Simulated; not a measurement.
Computed results, one entry a study.

Is Hf2Ta in the C11b ordering a stable metal?. It takes space group I4/mmm (No. 139, tetragonal). Conventional cell: a = 3.367 Å, b = 3.367 Å, c = 10.229 Å, α = 90.00°, β = 90.00°, γ = 90.00°. Ta has 8 Hf at 2.87 Å nearest. Hf has 4 Ta at 2.87 Å and 5 Hf at 3.05 to 3.20 Å nearest. Farther neighbours are not listed. The calculation used DFT LDA, scalar-relativistic, plane waves, PAW, with cutoff 420 eV, 8×8×8 k-mesh, Methfessel-Paxton occupations, smearing width 0.2 eV, 2×2×2 q-mesh in one of its runs. The phonon run of the rows without a label of their own is LDA, q 2×2×2, k 8×8×8. The softest mode on the q mesh is -59.3 cm⁻¹ at q = (0.5, 0.5, 0) and the highest frequency, solved or plainly interpolated is 145 cm⁻¹. It took 7 runs, 6.8 min in all on 4 threads of Arm Neoverse V2, shared host (the runs of this entry). The lattice is dynamically unstable at this level: a mode at q = (0.5, 0.5, 0) is imaginary, 59.3i cm⁻¹, so no harmonic coupling constant or resistivity is defined for this structure. These meshes are coarse, and single modes of a metal can move by tens of cm⁻¹ with the k mesh. Spin–orbit coupling, left out here, matters for Hf and Ta. The structure was built from a prototype and need not be the compound's stable phase. The program's warnings: vibrations at or below zero. No spin–orbit coupling, which matters for Hf and Ta. The structure is a hand-built model. The structure was built by hand as an ordered model, and its stability against other phases was not tested.

[Hosts, paths, dates, database ids (printed as entryN), source tags and the programs' standing remarks are cut or masked in the printed files.]
